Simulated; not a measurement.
# NbB2 (P6/mmm): electron–phonon coupling and resistivity, part 2 of 3

Wanted: the electron–phonon coupling λ, α²F(ω) and the phonon-limited resistivity of NbB2 (P6/mmm), on meshes from cheap to dear.

DFT PBEsol, scalar-relativistic, plane waves, PAW.

So far. Step 2 (Relaxing cell and atoms): The largest force is now zero by symmetry and the largest stress component 0.0078 GPa. Step 3 (Tight relaxation): The largest force is now zero by symmetry and the largest stress component 0.0084 GPa, small enough for phonons. The relaxed cell has a = 3.092, c = 3.295 Å (conventional setting).

## Step 4: Phonons by linear response: q 2×2×2, k 6×6×6

Before any scattering is computed, the phonons show whether the structure is a minimum.

input.yaml reads:

```yaml
crystal:
  lattice:
    - [3.0924083099, 0.0, 0.0]
    - [-1.546204155, 2.6781041553, 0.0]
    - [0.0, 0.0, 3.2952782237]
  atoms:
    - { symbol: Nb, position: [0.0, 0.0, 0.0] }
    - { symbol: B, position: [0.3333333333, 0.6666666667, 0.5] }
    - { symbol: B, position: [0.6666666667, 0.3333333333, 0.5] }
kpoints:
  mp_grid: { grid: [6, 6, 6] }
hamiltonian:
  xc: pbesol
scf:
  occupations: { method: methfessel_paxton, width: 0.2 }
output:
  eigenvalues: true
phonons:
  method: dfpt
  qmesh: [2, 2, 2]
  temperatures: { t_max: 1000, t_step: 50 }
  qpath:
    path:
      - [[0.0, 0.0, 0.0], [0.5, 0.0, 0.0], [0.33333333, 0.33333333, 0.0], [0.0, 0.0, 0.0], [0.0, 0.0, 0.5], [0.5, 0.0, 0.5], [0.33333333, 0.33333333, 0.5], [0.0, 0.0, 0.5]]
      - [[0.5, 0.0, 0.5], [0.5, 0.0, 0.0]]
      - [[0.33333333, 0.33333333, 0.5], [0.33333333, 0.33333333, 0.0]]
    npoints: 10
```

Run with:

```
> dft run input.yaml --threads 8 --pin off --max-ram 16384MiB --backend cpu --events-out ev --progress --plain --runs-dir out
```

Numbers of over 12 decimals in the logs are rounded to 6 here.

Log:

```text
[...]
Crystal: 3 atoms, lattice volume = 27.291 Å³
Basis set: ecut = 420 eV, 551 PW (Γ), exchange–correlation on 48×48×48 points (8 copies of the dense FFT grid, shifted against one another)
Bands: 14, of which v1, the nominal top of the filled ones, is band 10 counted from 1 (9 counted from 0)
Symmetry: 24 space group operations
k-points: 28 of 216
[...]
SCF iter   1: F=—  HF=-4803.140231 eV  |F-HF|=—  |Δ(HF+E_count)|=         —  Δρ=5.68e-3  dr2=1.32e-2  ethr=1.77e-3  ⟨swp⟩=5.2  Hψ=1973  notcnv=0
[...]
SCF iter   8: F=-4803.136363 eV  HF=-4803.136363 eV  |F-HF|=9.09e-13  |Δ(HF+E_count)|=  3.64e-12  S|Δr|=    0.00e0  Δρ=2.35e-8  dr2=6.70e-14  ethr=1.00e-12  ⟨swp⟩=5.9  Hψ=1525  notcnv=0
SCF 1 converged in 8 iterations: F = -4803.136363 eV  dr2 = 6.70e-14
[...]
phonons: the bands overlap, so this run is a metal and interpolates without the dipole-dipole term. If the crystal is really an insulator or semiconductor, its LO-TO splitting is missing
NSCF: frozen V_eff on 28 k-points
[...]
DFPT response loops at q = (0, 0, 0) (fractional): preconditioner auto → Kerker (q_TF=auto, 2.569 Å⁻¹) (partly filled bands, converged f_vac=0.000); β = 1.00, the filter's whole step (`scf.mixing.beta` (0.50) is not read by the response loops under this deck's `scf.mixing.preconditioner`; to damp them name `kerker` or `kerker_dos`, under which they read `scf.mixing.beta`, and type it under 1.00, their step now; both keys bind the ground state too); Broyden in place of MSR1
[...]
SCF converged after 8 iterations
Stability not checked: this state was not tested for a lower state beside it, because cold or Methfessel-Paxton smearing, or corrected tetrahedra, fill the levels in a way that the test cannot read (fill_not_monotonic; see scf.lower_state_search)
Free energy (F): -4803.136363 eV
[...]
Internal energy: -4803.137163 eV  (E = F + TS)
E sigma→0 (E₀):  -4803.136563 eV
Entropy (-TS):   0.000801 eV (0.267 meV/atom)
Fermi energy:    18.582633 eV
[...]
--- Band table (eV; the first three rows and the last of 28) ---
  k-point 0: bands = [... 6 lower, 14.2544, 14.3035, 15.5161, 19.9480, 19.9480, 21.8618, 21.8618, 22.9235]
  k-point 1: bands = [... 6 lower, 14.5702, 14.5702, 16.6682, 18.6609, 18.6609, 20.9332, 20.9332, 22.9673]
  k-point 2: bands = [... 6 lower, 15.4932, 15.4932, 17.3133, 17.3133, 18.3637, 19.0250, 19.0250, 22.9024]
  k-point 27: bands = [... 6 lower, 12.4544, 14.2886, 14.2886, 20.9619, 23.3931, 23.3931, 23.8144, 23.8144]
--- Phonons (Γ-DFPT): 4 representative perturbations + reference (Σ response iterations 12) ---
  ASR residual: 2.509e-5 → 0.000e0 eV/Å²; symmetrization residual: 1.366e-6 eV/Å²
  ASR residual per site (eV/Å²): 2.51e-5 5.03e-6 5.03e-6
  Γ frequencies (cm⁻¹): 0.00 0.00 0.00 428.26 428.26 456.06 534.07 803.18 803.18
--- Phonons (arbitrary-q DFPT): 4 irreducible q on the 2×2×2 mesh ---
  q = [0.0000, 0.0000, 0.0000] (star 1, of the zone-centre solve; hermiticity 1.73e-7, symmetrization 2.79e-11): -0.00 -0.00 0.00 428.26 428.26 456.06 534.07 803.18 803.18
  q = [0.0000, 0.0000, -0.5000] (star 1, 4 solved perturbations in 160 linear systems a pass and spin channel, the states on 52 of 216 k-point pairs; hermiticity 1.57e-9, symmetrization 8.78e-10): 124.80 124.80 241.62 407.25 407.25 558.51 561.79 787.75 787.75
  q = [0.0000, -0.5000, 0.0000] (star 3, 6 solved perturbations on 52 of 216 k-point pairs; hermiticity 6.82e-8, symmetrization 2.10e-10): 148.04 192.29 202.38 461.81 512.39 512.46 704.32 770.87 778.13
[...]
sum rule: each row above includes the acoustic sum rule's correction from the zone centre's row sums; it moved no ω² by more than (0.36 cm⁻¹)²
  mesh force constants: q→R imaginary residual 1.57e-17; ASR residual 2.509e-5 → 0.000e0 eV/Å²; symmetrization residual 7.105e-15 eV/Å²
  interpolated dispersion: 93 rows × 9 modes
  density of states and harmonic sums: on the 24×24×20 q-mesh, interpolated from the force constants of a 2×2×2 supercell (no non-analytic term)
  largest difference from the sums on the solved wave vectors: F 5.52e-2 eV, S 8.75e-5 and C_V 3.23e-5 eV/K
  zero-point energy: 0.262557 eV/cell   skipped modes (ω ≤ 0): 3   left out of the sums: 2.89e-5 of the cell's modes: C_V's classical limit lies that fraction below 3 k_B per atom; for a crystal, a wire or a layer, F and S can be off by more, and a phonons.interpolated_qmesh denser along its periods is the remedy for the sampling
```

Run time: 6.2 s. Hardware: 8 threads of Arm Neoverse V1, shared host; peak memory 0.44 GiB.

This step gave:

```
zero point energy                                                              : 0.2626 eV/cell
share of imaginary modes in the plain interpolation between solved wavevectors : 0
highest frequency, solved or plainly interpolated                              : 814.3 cm⁻¹
Debye temperature (second moment)                                              : 977 K
```

Solved on the 2×2×2 mesh alone; all other wavevectors are interpolated. The phonon branches at the labelled points (cm⁻¹):

| point | branch 1 | branch 2 | branch 3 | branch 4 | branch 5 | branch 6 | branch 7 | branch 8 | branch 9 |
| --- | --- | --- | --- | --- | --- | --- | --- | --- | --- |
| Γ | 0 | 0 | 0 | 428 | 428 | 456 | 534 | 803 | 803 |
| halfway | 127 | 154 | 172 | 467 | 470 | 508 | 553 | 792 | 801 |
| M | 148 | 192 | 202 | 462 | 512 | 512 | 704 | 771 | 778 |
| halfway | 145 | 194 | 201 | 472 | 504 | 544 | 699 | 743 | 802 |
| K | 143 | 199 | 199 | 489 | 489 | 579 | 709 | 709 | 814 |
| halfway | 135 | 167 | 182 | 477 | 487 | 500 | 577 | 793 | 796 |
| Γ | 0 | 0 | 0 | 428 | 428 | 456 | 534 | 803 | 803 |
| halfway | 89 | 89 | 182 | 418 | 418 | 508 | 546 | 796 | 796 |
| A | 125 | 125 | 242 | 407 | 407 | 558 | 562 | 788 | 788 |
| halfway | 151 | 177 | 199 | 452 | 544 | 551 | 574 | 784 | 787 |
| L | 167 | 174 | 214 | 497 | 542 | 589 | 715 | 725 | 777 |
| halfway | 164 | 186 | 212 | 536 | 550 | 582 | 701 | 715 | 784 |
| H | 160 | 205 | 205 | 566 | 566 | 586 | 692 | 692 | 789 |
| halfway | 161 | 185 | 191 | 476 | 552 | 565 | 575 | 781 | 785 |
| A | 125 | 125 | 242 | 407 | 407 | 558 | 562 | 788 | 788 |
| jump to L | 167 | 174 | 214 | 497 | 542 | 589 | 715 | 725 | 777 |
| halfway | 159 | 189 | 203 | 505 | 528 | 529 | 710 | 748 | 777 |
| M | 148 | 192 | 202 | 462 | 512 | 512 | 704 | 771 | 778 |
| jump to H | 160 | 205 | 205 | 566 | 566 | 586 | 692 | 692 | 789 |
| halfway | 152 | 200 | 200 | 529 | 529 | 583 | 701 | 701 | 802 |
| K | 143 | 199 | 199 | 489 | 489 | 579 | 709 | 709 | 814 |

The phonon branches as a text plot (rows in cm⁻¹):

```
    797 |****** ***********************    ***********      *****
    763 |      ***   **                ****    **     ******
    729 |         **                    ***           **
    696 |      ******                   * *****        **********
    662 |     *      **                *      *
    628 |              *                       *
    594 |    *      *   *             ****** * **     *     *****
    560 |   *     ** *         *********  ************ *    *
    526 |***   ***    ** ****** *       ***    *  *   ****** **
    492 |   ***   ********    **       ***      **    ****     **
    458 |*********       *****      ***           **      **
    424 |**               ***********              ***
    390 |
    356 |
    322 |
    288 |
    254 |                        **                 **
    221 |                       *  **  *********   *  **    *
    187 |   *************      *     ******** *****   ****** ****
    153 |  ***************    *    **** *******  ***  ***********
    119 |  **           ***     ****               ***
     85 | *              **  ***
     51 |**                * *
     17 |*                  *
         Γ      M   K       Γ     A      L   H      A|L   M|H   K
```

Lowest modes at the softest wavevector of the mesh. Modes at q = (0.000, 0.000, 0.500), with each element's share of the kinetic energy:

| mode | frequency (cm⁻¹) | Nb % | B % |
| --- | --- | --- | --- |
| 1 | 124.8 | 100 | 0 |
| 2 | 124.8 | 100 | 0 |
| 3 | 241.6 | 100 | 0 |
| 4 | 407.2 | 0 | 100 |
| 5 | 407.2 | 0 | 100 |
| 6 | 558.5 | 0 | 100 |

Displacements in mode 1 (124.8 cm⁻¹), the largest set to 1, in the home cell:
```
Nb1 0.00 1.00 0.00
B2  0.00 0.00 0.00
B3  0.00 0.00 0.00
```

Displacements in mode 6 (558.5 cm⁻¹), the largest set to 1, in the home cell:
```
Nb1  0.00  0.00  0.00
B2   0.00  0.00 -1.00
B3   0.00  0.00  1.00
```

Among the solved wavevectors the lowest mode, translations apart, is 125 cm⁻¹, so these are real on this k mesh.

## Step 5: Coupling and resistivity: q 2×2×2, k 6×6×6, scattering 12×12×8

The cheapest meshes give a first estimate and the cost of a run.

Changes to input.yaml since step 4:

```diff
@@ -27 +27,6 @@
     npoints: 10
+  electrical_resistivity:
+    mesh: [12, 12, 8]
+    temperatures: [20.0, 50.0, 80.0, 100.0, 150.0, 200.0, 273.0, 300.0, 400.0, 500.0, 600.0, 800.0]
+  superconductivity: { mesh: [12, 12, 8], eliashberg_equations: false }
+  electron_occupations: "off"
```

Log:

```text
[...]
Crystal: 3 atoms, lattice volume = 27.291 Å³
Basis set: ecut = 420 eV, 551 PW (Γ), exchange–correlation on 48×48×48 points (8 copies of the dense FFT grid, shifted against one another)
Bands: 14, of which v1, the nominal top of the filled ones, is band 10 counted from 1 (9 counted from 0)
Symmetry: 24 space group operations
k-points: 28 of 216
[...]
SCF iter   1: F=—  HF=-4803.140231 eV  |F-HF|=—  |Δ(HF+E_count)|=         —  Δρ=5.68e-3  dr2=1.32e-2  ethr=1.77e-3  ⟨swp⟩=5.2  Hψ=1973  notcnv=0
[...]
SCF iter   8: F=-4803.136363 eV  HF=-4803.136363 eV  |F-HF|=9.09e-13  |Δ(HF+E_count)|=  3.64e-12  S|Δr|=    0.00e0  Δρ=2.35e-8  dr2=6.70e-14  ethr=1.00e-12  ⟨swp⟩=5.9  Hψ=1525  notcnv=0
SCF 1 converged in 8 iterations: F = -4803.136363 eV  dr2 = 6.70e-14
[...]
SCF iter   1: F=—  HF=-4803.140231 eV  |F-HF|=—  |Δ(HF+E_count)|=         —  Δρ=5.68e-3  dr2=1.32e-2  ethr=1.77e-3  ⟨swp⟩=5.2  Hψ=1973  notcnv=0
[...]
SCF iter   8: F=-4803.136363 eV  HF=-4803.136363 eV  |F-HF|=0.00e0  |Δ(HF+E_count)|=  4.55e-12  S|Δr|=    0.00e0  Δρ=2.38e-8  dr2=6.95e-14  ethr=1.00e-12  ⟨swp⟩=2.0  Hψ=769  notcnv=0
SCF 2 converged in 8 iterations: F = -4803.136363 eV  dr2 = 6.95e-14
[...]
SCF converged after 8 iterations
[...]
Free energy (F): -4803.136363 eV
[...]
Internal energy: -4803.137163 eV  (E = F + TS)
E sigma→0 (E₀):  -4803.136563 eV
Entropy (-TS):   0.000801 eV (0.267 meV/atom)
Fermi energy:    18.582633 eV
[...]
--- Band table (eV; the first three rows and the last of 28) ---
  k-point 0: bands = [... 6 lower, 14.2544, 14.3035, 15.5161, 19.9480, 19.9480, 21.8618, 21.8618, 22.9235]
  k-point 1: bands = [... 6 lower, 14.5702, 14.5702, 16.6682, 18.6609, 18.6609, 20.9332, 20.9332, 22.9673]
  k-point 2: bands = [... 6 lower, 15.4932, 15.4932, 17.3133, 17.3133, 18.3637, 19.0250, 19.0250, 22.9024]
  k-point 27: bands = [... 6 lower, 12.4544, 14.2886, 14.2886, 20.9619, 23.3931, 23.3931, 23.8144, 23.8144]
[...]
ASR residual: 2.625e-5 → 0.000e0 eV/Å²; symmetrization residual: 2.574e-8 eV/Å²
  ASR residual per site (eV/Å²): 2.62e-5 3.40e-6 3.40e-6
  Γ frequencies (cm⁻¹): 0.00 0.00 0.00 428.26 428.26 456.06 534.07 803.18 803.18
--- Phonons (arbitrary-q DFPT): 4 irreducible q on the 2×2×2 mesh ---
[...]
interpolated dispersion: 93 rows × 9 modes
[...]
--- Electrical resistivity: potentials and phonons of a 2×2×2 supercell ---
  scattering by harmonic phonons alone, with no dipole-dipole term; scattering by other electrons, impurities, surfaces and spin disorder is left out, and so is spin–orbit coupling
  the resistivity is that of a variational response, whose dependence on the energy is improved iteratively
  at the Fermi level of each mesh (of a tensor a third of its trace):
           mesh   spin    states/(eV spin)  plasma energy (eV)         λ      λ_tr    ħω_log (meV)
        12×12×8                     0.5218              7.7194    0.8162    0.7945          29.047
          6×6×4                     0.5310              6.6746    0.8485    0.8365          28.807
  resistivity on the deck's mesh, µΩ·cm:
     T (K)       trace/3  mesh converged            xx            yy            zz    lowest order   relaxation time
     20.00     8.1500e-4              no     8.8170e-4     8.8170e-4     6.8161e-4       2.1025e-3         1.0558e-3
     50.00     2.2754e-1              no     2.3719e-1     2.3719e-1     2.0825e-1       3.6354e-1         2.3717e-1
     80.00      1.2033e0              no      1.2480e0      1.2480e0      1.1140e0        1.4831e0          1.2381e0
    100.00      2.1027e0              no      2.1814e0      2.1814e0      1.9453e0        2.4040e0          2.1556e0
    150.00      4.5951e0              no      4.7760e0      4.7760e0      4.2333e0        4.9149e0          4.6891e0
    200.00      7.2603e0              no      7.5587e0      7.5587e0      6.6634e0        7.6050e0          7.3918e0
    273.00      1.1318e1              no      1.1807e1      1.1807e1      1.0340e1        1.1682e1          1.1502e1
    300.00      1.2834e1              no      1.3396e1      1.3396e1      1.1709e1        1.3201e1          1.3038e1
    400.00      1.8393e1              no      1.9232e1      1.9232e1      1.6714e1        1.8784e1          1.8672e1
    500.00      2.3803e1              no      2.4916e1      2.4916e1      2.1577e1        2.4254e1          2.4157e1
    600.00      2.9068e1              no      3.0446e1      3.0446e1      2.6310e1        2.9621e1          2.9496e1
    800.00      3.9260e1              no      4.1143e1      4.1143e1      3.5496e1        4.0163e1          3.9840e1
  mean free path at 20 K (of a tensor a third of its trace): 119981 nm by what each carries, 86526 by the Fermi surface alone
  Hall coefficient in a weak field at 20 K (a third of the trace): -1.045e-10 m³/C (how far it moves between the two finest meshes is not known); by each state's relaxation time: -1.051e-10 m³/C; by a constant relaxation time: -1.086e-10 m³/C
[...]
the resistivity times a path that all electrons share, by the Fermi surface of the deck's mesh alone (a third of the trace): 7.039e-16 Ω·m²
  not converged in the mesh (λ; λ_tr; the resistivity at 20 K by 23.10 %; the resistivity at 50 K by 65.68 %; the resistivity at 80 K by 70.85 %; the resistivity at 100 K by 72.81 %; the resistivity at 150 K by 75.02 %; the resistivity at 200 K by 75.84 %; the resistivity at 273 K by 76.83 %; the resistivity at 300 K by 77.24 %; the resistivity at 400 K by 79.01 %; the resistivity at 500 K by 80.97 %; the resistivity [...]
  vibrations of 8 cells: unjudged by the run; compare a larger repeat
  the changes of the potential over all sites missed a rigid shift's by 0.00 % (the site terms' by 0.04 %)
  between the force constants' wavevectors the phonons are obtained by Fourier interpolation alone: phonons.electron_occupations is off
--- Superconductivity: potentials and phonons of a 2×2×2 supercell ---
  pairing by harmonic phonons, in the closed forms alone; spin fluctuations are left out, and so is spin–orbit coupling
           mesh         λ    ħω_log (meV)  μ* declared at (meV)
        12×12×8    0.8162          29.047               43.034
          6×6×4    0.8485          28.807               42.150
  λ by the species' shares of the modes' patterns: Nb 0.5894, B 0.2268
  transition temperature on the deck's mesh (K), isotropic and anisotropic, restricted to the Fermi surface (FSR) and over the full bandwidth (FBW), and the last with the density of states resolved in a narrower window:
        μ*   McMillan   Allen–Dynes      iso. FSR      iso. FBW    aniso. FSR    aniso. FBW  narrow window
      0.08     18.596        19.722             -             -             -             -              -
      0.10     16.445        17.342             -             -             -             -              -
      0.12     14.376        15.086             -             -             -             -              -
      0.13     13.375        14.005             -             -             -             -              -
      0.14     12.399        12.958             -             -             -             -              -
      0.16     10.530        10.965             -             -             -             -              -
      0.20      7.171         7.424             -             -             -             -              -
  not judged without the Eliashberg equations: between neighbouring meshes, the two finest first, λ moves by 3.96 %
  vibrations of 8 cells: unjudged by the run; compare a larger repeat
[...]
```

The job ended after 23 s (8 threads; peak memory 0.59 GiB; 2.6 min of CPU time).

This step gave:

| Quantity | Value |
| --- | --- |
| resistivity at 300 K | 12.83 μΩ cm, mean of the axes |
| coupling constant λ | 0.8162 |
| density of states at the Fermi level | 0.5218 states/eV a spin and cell |
| log mean phonon energy ħω_log | 29.05 meV |
| transport coupling constant λ_tr | 0.7811, 0.7811, 0.8213 (xx, yy, zz) |
| Drude plasma energy | 7.454, 7.454, 8.225 eV (xx, yy, zz) |
| resistivity times mean free path | 7.544, 7.544, 6.029 × 10⁻¹⁶ Ω m² (xx, yy, zz) |
| second-moment phonon energy ħω₂ | 43.03 meV |

Some points of the scattering mesh along the symmetry lines, up to three branches each (those of largest λ), at most 39 rows; the frequencies are those of the scattering step, which can differ from the solved and plainly interpolated ones; single rows converge slowly. Mode couplings:

| q1 | q2 | q3 | branch | ħω (meV) | λ_q | half width (meV) |
| --- | --- | --- | --- | --- | --- | --- |
| 0.3333 | 0.3333 | 0 | 1 | 17.7 | 0.232 | 0.119 |
| 0.3333 | 0.3333 | 0 | 2 | 24.63 | 0.172 | 0.171 |
| 0.3333 | 0.3333 | 0 | 3 | 24.63 | 0.172 | 0.171 |
| 0 | 0 | 0.375 | 1 | 14.32 | 0.345 | 0.116 |
| 0 | 0 | 0.375 | 2 | 14.32 | 0.345 | 0.116 |
| 0 | 0 | 0.375 | 3 | 28.16 | 0.153 | 0.199 |
| 0.4167 | 0.1667 | 0.5 | 1 | 20.29 | 0.46 | 0.31 |
| 0.4167 | 0.1667 | 0.5 | 2 | 23.07 | 0.232 | 0.202 |
| 0.4167 | 0.1667 | 0.5 | 3 | 26.34 | 0.125 | 0.142 |
| 0.5 | 0 | 0.375 | 1 | 20.42 | 0.195 | 0.133 |
| 0.5 | 0 | 0.375 | 2 | 22.13 | 0.377 | 0.303 |
| 0.5 | 0 | 0.375 | 3 | 26.12 | 0.156 | 0.174 |
| 0.3333 | 0.3333 | 0 | 1 | 17.7 | 0.232 | 0.119 |
| 0.3333 | 0.3333 | 0 | 2 | 24.63 | 0.172 | 0.171 |
| 0.3333 | 0.3333 | 0 | 3 | 24.63 | 0.172 | 0.171 |

By its own test the run is not converged in the mesh. λ = 0.816 and 12.8 μΩ cm at 300 K. The run's own test puts 77 % between its two finest meshes on the component of the resistivity at 300 K that moves most, so it is not converged.

(Part 2 of 3 ends here.)

[Logs are printed without paths, hosts, clocks, repeated set-up lines and the standing remarks that a program may print on its own settings, such as how far it seeks lower states.]

[Hosts, paths, dates, database ids (printed as entryN), source tags and the programs' standing remarks are cut or masked in the printed files.]
